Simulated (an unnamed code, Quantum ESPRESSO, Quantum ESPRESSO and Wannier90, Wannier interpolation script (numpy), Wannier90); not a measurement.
# Spin Hall response of 2H TaSe2 monolayer

Aim: the intrinsic spin Hall conductivity of 2H TaSe2 monolayer and its change with filling.

Calculated with Quantum ESPRESSO and Wannier90; PBE, plane waves, spinors with spin–orbit coupling; Wannier interpolation.

Report form: the programs' logs are mostly left out.

## Step 1: Starting point

The cell holds 3 atoms: 1 Ta and 2 Se. Its edges and angles: a = 3.695 Å, b = 3.695 Å, c = 16.760 Å, α = 90.0°, β = 90.0°, γ = 120.0°. own sheet built from covalent radii, 13 A of vacuum; start for a relaxation. Vacuum lies along c.

 

## Step 2: Coarse relaxation

The built sheet is only a guess, so atoms and in-plane cell are relaxed first, cheaply: no spin–orbit coupling and a coarse mesh. The height of the cell is held.

File input.yaml:

```yaml
crystal:
  lattice:
    - [3.6946, 0.0, 0.0]
    - [-1.8473, 3.199617, 0.0]
    - [0.0, 0.0, 16.76]
  atoms:
    - { symbol: Ta, position: [0.0, 0.0, 0.5] }
    - { symbol: Se, position: [0.33333333, 0.66666667, 0.61205341] }
    - { symbol: Se, position: [0.33333333, 0.66666667, 0.38794659] }
kpoints:
  mp_grid: { grid: [5, 5, 1] }
scf:
  occupations: { method: fermi_dirac, width: 0.05 }
  max_iter: 100
  lower_state_search: "off"
hamiltonian:
  xc: pbe
  pseudopotentials: { kind: paw, paw: { folder: soft_1 } }
relax:
  adjacent_minimum: "off"
  f_tol: 0.05
  max_steps: 40
  cell: { fix: [c, alpha, beta] }
```

Command:

```
> dft run input.yaml --threads 4 --pin off --max-ram 10240MiB --backend cpu --events-out ev --progress --plain --runs-dir out
```

It took 3.5 s on 4 threads of Arm Neoverse V2, shared host; peak memory 0.39 GiB.

The steps of the relaxation:

| step | energy less that of the first step (eV) | largest force component (eV/Å) | pressure (GPa) | volume (Å³) |
| --- | --- | --- | --- | --- |
| 1 | 0.0000 | 2.8024 | -6.60 | 198.13 |
| 2 | -0.9150 | 0.8120 | -3.27 | 192.57 |
| 3 | -1.1224 | 0.5589 | 1.19 | 174.00 |
| 4 | -1.1420 | 0.1494 | -0.22 | 175.43 |
| 5 | -1.1435 | 0.0026 | -0.03 | 175.81 |
| 6* | -1.1427 | 0.0020 | -0.03 | 175.81 |

Relaxation steps marked * repeat the geometry before them on a plane-wave basis chosen anew for their cell, so energy and pressure can jump there.

The run keeps the 12 symmetry operations that it works with, so distortions that break them were not tested.

| cell as run | before | after | change |
| --- | --- | --- | --- |
| a (Å) | 3.695 | 3.480 | -5.8 % |
| b (Å) | 3.695 | 3.480 | -5.8 % |

The atoms that moved most (Å, along periodic axes as changes of fractional coordinates times the final cell, across vacuum about the mean position):

| atom | dx | dy | dz | length |
| --- | --- | --- | --- | --- |
| Se3 | 0.000 | 0.000 | 0.209 | 0.209 |
| Se2 | 0.000 | 0.000 | -0.209 | 0.209 |

Final coordinates:

```cif
data_structure
_symmetry_space_group_name_H-M 'P 1'
_symmetry_Int_Tables_number 1
_cell_length_a 3.4803
_cell_length_b 3.4803
_cell_length_c 16.7600
_cell_angle_alpha 90.000
_cell_angle_beta 90.000
_cell_angle_gamma 120.000
_cell_volume 175.81
loop_
_atom_site_label
_atom_site_type_symbol
_atom_site_fract_x
_atom_site_fract_y
_atom_site_fract_z
_atom_site_occupancy
Ta1 Ta 0.00000 0.00000 0.50000 1
Se2 Se 0.33333 0.66667 0.59956 1
Se3 Se 0.33333 0.66667 0.40044 1
```

## Step 3: Relaxation

A finer mesh and a tighter force limit finish the relaxation; a new start also renews the basis for the changed cell.

input.yaml, the sections that differ from step 2:

```yaml
crystal:
  lattice:
    - [3.4803213969, 0.0, 0.0]
    - [-1.7401606985, 3.0140467431, 0.0]
    - [0.0, 0.0, 16.76]
  atoms:
    - { symbol: Ta, position: [0.0, 0.0, 0.5] }
    - { symbol: Se, position: [0.3333333333, 0.6666666667, 0.5995623543] }
    - { symbol: Se, position: [0.3333333333, 0.6666666667, 0.4004376457] }
kpoints:
  mp_grid: { grid: [8, 8, 1] }
relax:
  adjacent_minimum: "off"
  f_tol: 0.01
  max_steps: 60
  cell: { fix: [c, alpha, beta] }
# scf, hamiltonian: as in step 2
```

It took 3.5 s on 4 threads; peak memory 0.37 GiB; 13 s of CPU time.

Relaxation path:

| step | energy less that of the first step (eV) | largest force component (eV/Å) | pressure (GPa) | volume (Å³) |
| --- | --- | --- | --- | --- |
| 1 | 0.0000 | 0.0797 | -0.01 | 175.81 |
| 2 | 0.0043 | 0.2413 | -0.19 | 173.30 |
| 3 | -0.0011 | 0.0056 | -0.02 | 174.91 |
| 4* | -0.0011 | 0.0055 | -0.02 | 174.91 |

Relaxation steps marked * repeat the geometry before them on a plane-wave basis chosen anew for their cell, so energy and pressure can jump there. Relaxation step 2 was tried and not accepted.

The run keeps the 12 symmetry operations that it works with, so distortions that break them were not tested.

| cell as run | before | after | change |
| --- | --- | --- | --- |
| a (Å) | 3.480 | 3.471 | -0.3 % |
| b (Å) | 3.480 | 3.471 | -0.3 % |

The relaxed structure:

```xyz
3
Lattice="3.4714 0.0000 0.0000 -1.7357 3.0063 0.0000 0.0000 0.0000 16.7600" Properties=species:S:1:pos:R:3
Ta    0.0000    0.0000    8.3800
Se    0.0000    2.0042   10.0571
Se    0.0000    2.0042    6.7029
```

The relaxations use PAW potentials, the runs below norm-conserving ones.

## Step 4: Self-consistent run

Without spin–orbit coupling the spin Hall conductivity of a non-magnetic crystal vanishes, so the run uses two-component states. It also sets the energy scale for the windows of the Wannier step.

File scf.in:

```
&control
  calculation = 'scf', prefix = 'w', outdir = './tmp', pseudo_dir = './pseudo'
/
&system
  ibrav = 0, nat = 3, ntyp = 2
  ecutwfc = 73
  occupations = 'smearing', smearing = 'fd', degauss = 0.003675
  nbnd = 59
  noncolin = .true., lspinorb = .true.
/
&electrons
  conv_thr = 1e-09, mixing_beta = 0.4, mixing_mode = 'local-TF', electron_maxstep = 100
/
CELL_PARAMETERS angstrom
 3.47141848 0.00000000 0.00000000
 -1.73570924 3.00633659 0.00000000
 0.00000000 0.00000000 16.76000000
ATOMIC_SPECIES
 Ta 1.0 Ta.upf
 Se 1.0 Se.upf
ATOMIC_POSITIONS crystal
 Ta 0.00000000 -0.00000000 0.50000000
 Se 0.33333333 0.66666667 0.60006794
 Se 0.33333333 0.66666667 0.39993206
K_POINTS automatic
 9 9 1 0 0 0
```

Command:

```
> OMP_NUM_THREADS=1 mpirun -n 4 pw.x -nk 4 -in scf.in > scf.out
```

Numbers from this step:

```yaml
fermi_energy: 1.038 eV
```

The run, held to time reversal, converged; its Fermi energy lies at 1.04 eV on this program's zero.

## Step 5: States along a path

A path that lies mostly off the mesh serves as the test of the interpolation.

File bands.in:

```
&control
  calculation = 'bands', prefix = 'w', outdir = './tmp', pseudo_dir = './pseudo', verbosity = 'low'
/
&system
  ibrav = 0, nat = 3, ntyp = 2
  ecutwfc = 73
  occupations = 'smearing', smearing = 'fd', degauss = 0.003675
  nbnd = 59
  noncolin = .true., lspinorb = .true.
/
&electrons
  conv_thr = 1e-09, mixing_beta = 0.4, mixing_mode = 'local-TF', electron_maxstep = 100, diago_full_acc = .true.
/
CELL_PARAMETERS angstrom
 3.47141848 0.00000000 0.00000000
 -1.73570924 3.00633659 0.00000000
 0.00000000 0.00000000 16.76000000
ATOMIC_SPECIES
 Ta 1.0 Ta.upf
 Se 1.0 Se.upf
ATOMIC_POSITIONS crystal
 Ta 0.00000000 -0.00000000 0.50000000
 Se 0.33333333 0.66666667 0.60006794
 Se 0.33333333 0.66666667 0.39993206
K_POINTS crystal_b
4
 0.00000000 0.00000000 0.00000000 10
 0.50000000 0.00000000 0.00000000 10
 0.33333333 0.33333333 0.00000000 10
 0.00000000 0.00000000 0.00000000 10
```

Command:

```
> OMP_NUM_THREADS=1 mpirun -n 4 pw.x -nk 4 -in bands.in > bands.out
```

## Step 6: States on the Wannier mesh

This interface needs every point of a uniform mesh, without symmetry, and many empty states for the outer window.

File nscf.in:

```
&control
  calculation = 'nscf', prefix = 'w', outdir = './tmp', pseudo_dir = './pseudo', verbosity = 'low'
/
&system
  ibrav = 0, nat = 3, ntyp = 2
  ecutwfc = 73
  occupations = 'smearing', smearing = 'fd', degauss = 0.003675
  nbnd = 122
  noncolin = .true., lspinorb = .true.
  nosym = .true., noinv = .true.
/
&electrons
  conv_thr = 1e-09, mixing_beta = 0.4, mixing_mode = 'local-TF', electron_maxstep = 100, diago_full_acc = .true.
/
CELL_PARAMETERS angstrom
 3.47141848 0.00000000 0.00000000
 -1.73570924 3.00633659 0.00000000
 0.00000000 0.00000000 16.76000000
ATOMIC_SPECIES
 Ta 1.0 Ta.upf
 Se 1.0 Se.upf
ATOMIC_POSITIONS crystal
 Ta 0.00000000 -0.00000000 0.50000000
 Se 0.33333333 0.66666667 0.60006794
 Se 0.33333333 0.66666667 0.39993206
K_POINTS crystal
25
 0.0000000000 0.0000000000 0.0000000000 0.04000000
 0.0000000000 0.2000000000 0.0000000000 0.04000000
 0.0000000000 0.4000000000 0.0000000000 0.04000000
 ... (the rest of the uniform mesh)
```

Command:

```
> OMP_NUM_THREADS=1 mpirun -n 4 pw.x -nk 4 -in nscf.in > nscf.out
```

## Step 7: Overlaps, projections and spin matrices

Overlaps between neighbouring points give spreads and the position operator; the spin matrices serve the spin current.

File pw2wan.in:

```
&inputpp
  outdir = './tmp', prefix = 'w', seedname = 'w'
  write_mmn = .true., write_amn = .true., write_spn = .true., spn_formatted = .true.
/
```

Command:

```
> OMP_NUM_THREADS=1 mpirun -n 4 pw2wannier90.x -in pw2wan.in > pw2wannier90.out
```

## Step 8: Wannier90

The subspace is chosen for smoothness across the zone with the frozen states kept; with no localisation steps the functions are the projections of the trial orbitals on that subspace.

File w.win:

```
num_wann = 28
num_bands = 94
exclude_bands = 1-28
dis_win_max = 21.91
dis_froz_max = 4.04
dis_num_iter = 100
dis_conv_tol = 1e-7
dis_mix_ratio = 0.8
num_iter = 0
conv_tol = 1e-6
conv_window = 4
num_print_cycles = 50
guiding_centres = true
spinors = true
spn_formatted = true
write_u_matrices = true
begin projections
f=0.000000,-0.000000,0.500000:s;d
f=0.333333,0.666667,0.600068:s;p
f=0.333333,0.666667,0.399932:s;p
end projections
begin unit_cell_cart
ang
 3.47141848 0.00000000 0.00000000
 -1.73570924 3.00633659 0.00000000
 0.00000000 0.00000000 16.76000000
end unit_cell_cart
begin atoms_frac
Ta 0.00000000 -0.00000000 0.50000000
Se 0.33333333 0.66666667 0.60006794
Se 0.33333333 0.66666667 0.39993206
end atoms_frac
mp_grid = 5 5 1
begin kpoints
 0.0000000000 0.0000000000 0.0000000000
 0.0000000000 0.2000000000 0.0000000000
 0.0000000000 0.4000000000 0.0000000000
 ... (the rest of the uniform mesh)
end kpoints
```

Command:

```
> OMP_NUM_THREADS=1 mpirun -n 4 wannier90.x w > wannier90.out
```

This step gave:

* gauge-invariant spread: 36.24 Å²
* diagonal spread: 0.1017 Å²
* off-diagonal spread: 11.22 Å²
* total spread: 47.56 Å²

## Step 9: Check of the interpolation

Before any sum the model is held against the path.

File w.win:

```
(the same file with)
geninterp = true
```

Command:

```
> OMP_NUM_THREADS=1 postw90.x w > geninterp.out
```

Wannier model against the run's bands. Electronic bands along the path, in eV, zero at the Fermi level; # counts the bands kept:

| point | #9 | #10 | #11 | #12 | #13 | #14 | #15 | #16 |
| --- | --- | --- | --- | --- | --- | --- | --- | --- |
| Γ | -1.11 | -1.11 | -0.78 | -0.78 | 0.68 | 0.68 | 2.97 | 2.97 |
| halfway | -1.56 | -1.56 | -1.23 | -1.22 | -0.13 | -0.12 | 2.60 | 2.61 |
| M | -1.62 | -1.62 | -0.93 | -0.93 | -0.23 | -0.23 | 2.93 | 2.93 |
| halfway | -2.45 | -2.31 | -1.61 | -1.59 | 0.04 | 0.34 | 2.62 | 2.79 |
| K | -2.94 | -2.71 | -1.77 | -1.72 | 0.44 | 0.81 | 2.03 | 2.06 |
| halfway | -1.91 | -1.66 | -1.11 | -0.96 | -0.20 | 0.02 | 2.23 | 2.39 |
| Γ | -1.11 | -1.11 | -0.78 | -0.78 | 0.68 | 0.68 | 2.97 | 2.97 |

The same for DFT:

| point | #9 | #10 | #11 | #12 | #13 | #14 | #15 | #16 |
| --- | --- | --- | --- | --- | --- | --- | --- | --- |
| Γ | -1.11 | -1.11 | -0.78 | -0.78 | 0.68 | 0.68 | 2.97 | 2.97 |
| M | -1.64 | -1.64 | -0.98 | -0.98 | -0.36 | -0.36 | 2.97 | 2.97 |
| K | -2.89 | -2.65 | -1.79 | -1.74 | 0.44 | 0.83 | 2.04 | 2.06 |
| Γ | -1.11 | -1.11 | -0.78 | -0.78 | 0.68 | 0.68 | 2.97 | 2.97 |

This step gave:

```yaml
miss_along_the_path_near_the_fermi_energy_r_m_s: 0.035 eV
miss_along_the_path_near_the_fermi_energy_largest: 0.1361 eV
```

## Step 10: Sums over the zone

The spin Berry curvature peaks sharply where spin–orbit coupling splits states near the Fermi energy, so the sum is repeated on finer meshes, and a temperature smooths the occupation step.

A script takes Wannier90's subspace and gauge as they are, with no iterations of its own, and reads the exact spin matrices. Pairs of states closer than 0.02 eV are damped in the spin and orbital sums (the key broadening serves the optics alone). Meshes are rounded to multiples of the Wannier mesh, and the results are averaged over the point group, which imposes its zeros and equalities. The cell holds 16.8 Å along the normal, vacuum included. Logs give S/cm of that cell; tables and results give the sheet's conductance, and components with a current or field along the normal have no meaning.

File berry.in:

```
seed = w
model = wannier90
reduce_mesh = true
fermi_energy = 1.03804
temperature = 300
threads = 4
electrons = 17
meshes = 55 55 1  115 115 1  175 175 1
outer_window = -13.2 21.91
frozen_window = -13.2 4.04
broadening = 0.1
plane = -0.5 -0.5 -0.0  1 0 0  0 1 0
plane_points = 61
node_window = 0.2
node_mesh = 14
```

Command:

```
> python berry.py berry.in
```

Wall time 5.2 s (4 threads); peak memory 0.2 GiB; 13 s of CPU time.

The model follows the run's bands within 1.5 eV of the Fermi energy to 35 meV r.m.s. and 136 meV at worst, inside the 50 and 400 meV that were set as limits.

On the meshes from coarse to fine the spin Hall component z:xy at 300 K reads -0.227, -0.227 and -0.227 (hbar/e) e²/h. The last step changes it by under 1 %, so at the Fermi energy the sum has settled for this model.

T = 300 K, mesh [175, 175, 1]. The spin Hall conductivity, z:xy by shift of the Fermi energy, zero at the neutral filling:

| shift of the Fermi energy (eV) | spin Hall conductivity, z:xy ((hbar/e) e²/h) |
| --- | --- |
| -1.50 | -0.019 |
| -1.40 | -0.012 |
| -1.30 | 0.068 |
| -1.20 | 0.248 |
| -1.10 | 0.666 |
| -1.00 | 0.887 |
| -0.90 | 0.646 |
| -0.80 | 0.223 |
| -0.65 | 0.045 |
| -0.55 | 0.044 |
| -0.45 | 0.035 |
| -0.35 | -0.004 |
| -0.25 | -0.091 |
| -0.15 | -0.205 |
| -0.05 | -0.237 |
| 0.00 | -0.227 |
| 0.05 | -0.202 |
| 0.15 | -0.164 |
| 0.25 | -0.151 |
| 0.35 | -0.152 |
| 0.45 | -0.164 |
| 0.55 | -0.153 |
| 0.65 | -0.11 |
| 0.80 | -0.022 |
| 0.90 | 0.024 |
| 1.00 | 0.029 |
| 1.10 | 0.029 |
| 1.20 | 0.029 |
| 1.30 | 0.029 |
| 1.40 | 0.029 |
| 1.50 | 0.029 |

Sign(Ω) log10(1 + |Ω|/Å²), Ω along z of the filled states over k along [1.0, 0.0, 0.0] and k along [0.0, 1.0, 0.0].

Ten even steps from '0' (-0.622) to '9' (0.622), each cell a mean:
```
523444444444423664665322456567
664222333331123665651111112665
576432102210124576651111111155
577653200110024578663111111116
558876420100013678855211111114
556998753221223689986531111113
556799875432234579987654311114
556889977543334567898875553346
568999877665444567788999765665
577788877665544556677888777555
666666666555554555556666666667
233333333344444444444333333333
444222111223344554433221112224
433432000112234555433221000134
356644421101234566654220011344
588886543210024567765421002344
688888864310013677877642100344
588888887441123689998975321144
388888888633124579988997643224
448888888843324578987798765324
433788888843433678866666777533
234345776433533675555555555674
```
Columns: k along [1.0, 0.0, 0.0] from -0.5 to 0.5; rows upwards: k along [0.0, 1.0, 0.0] from -0.5 to 0.5.

## Step 11: Spin Hall conductivity by postw90

postw90 gives one component by its own formula, as a check of size and sign.

File w.win:

```
(the same file with)
berry = true
berry_task = shc
shc_method = qiao
berry_kmesh = 50 50 1
shc_alpha = 1
shc_beta = 2
shc_gamma = 3
kubo_adpt_smr = false
kubo_smr_fixed_en_width = 0.02
fermi_energy_min = 0.0380
fermi_energy_max = 2.0380
fermi_energy_step = 0.1
```

Command:

```
> OMP_NUM_THREADS=1 mpirun -n 4 postw90.x w > shc.out
```

T = 0 K, mesh [50, 50, 1]. Spin Hall conductivity, z:xy against shift of the Fermi energy, zero at the Fermi energy typed for the model:

| shift of the Fermi energy (eV) | spin Hall conductivity, z:xy ((hbar/e) e²/h) |
| --- | --- |
| -1.000 | 0.96 |
| -0.900 | 0.642 |
| -0.800 | 0.142 |
| -0.700 | 0.032 |
| -0.600 | 0.032 |
| -0.500 | 0.031 |
| -0.400 | 0.008 |
| -0.300 | -0.068 |
| -0.200 | -0.191 |
| -0.100 | -0.243 |
| 0.000 | -0.237 |
| 0.100 | -0.198 |
| 0.200 | -0.187 |
| 0.300 | -0.182 |
| 0.400 | -0.196 |
| 0.500 | -0.18 |
| 0.600 | -0.135 |
| 0.700 | -0.077 |
| 0.800 | -0.007 |
| 0.900 | 0.01 |
| 1.000 | 0.01 |

The scan is centred on the Fermi energy typed for the model. At zero temperature and on this coarse mesh it is a rough check: at zero shift it gives -0.237 against -0.227 from the script's dense sum, whose Fermi energy is moved by -16 meV.

## Step 12: By hand

The log gives -52.5 (ħ/e) × S/cm for a cell 16.76 Å high. A sheet's conductance is that value times the height: -52.5 S/cm × 16.76×10⁻⁸ cm = -0.880×10⁻⁵ S. One quantum is e²/h = 3.874×10⁻⁵ S, so the sheet carries -0.227 (ħ/e) × e²/h, whatever the vacuum.

## Step 13: Results

```json
{
 "spin Hall conductivity z:xy (spin:current,field) at 300 K": "-0.227 (hbar/e) e²/h",
 "orbital Hall conductivity z:xy at 300 K, atom-centred L of all projected shells": "0.88 (hbar/e) e²/h",
 "Wannier functions": "28, miss along the path 35 meV r.m.s. near the Fermi energy"
}
```

**Reading.** The spin Hall conductivity z:xy is -0.227 (hbar/e) e²/h. The curvature on the map reaches about 4.0 Å². Only the intrinsic part is computed; wherever there are carriers, scattering adds side-jump and skew parts of either sign.

[Logs and program files are shortened in this print: banners, set-up blocks, solver, clock and traceback lines can be left out without a mark of their own.]

[Logs are printed without paths, hosts, clocks, repeated set-up lines and the standing remarks that a program may print on its own settings, such as how far it seeks lower states.]

[Hosts, paths, dates, database ids (printed as entryN), source tags and the programs' standing remarks are cut or masked in the printed files.]

[Where a cell is said to come from a database of computed structures, the database is the Materials Project.]

[Lattice constants of own cells that a recipe calls measured were typed without a cited source.]

[This study's Quantum ESPRESSO runs used version 7.5.]
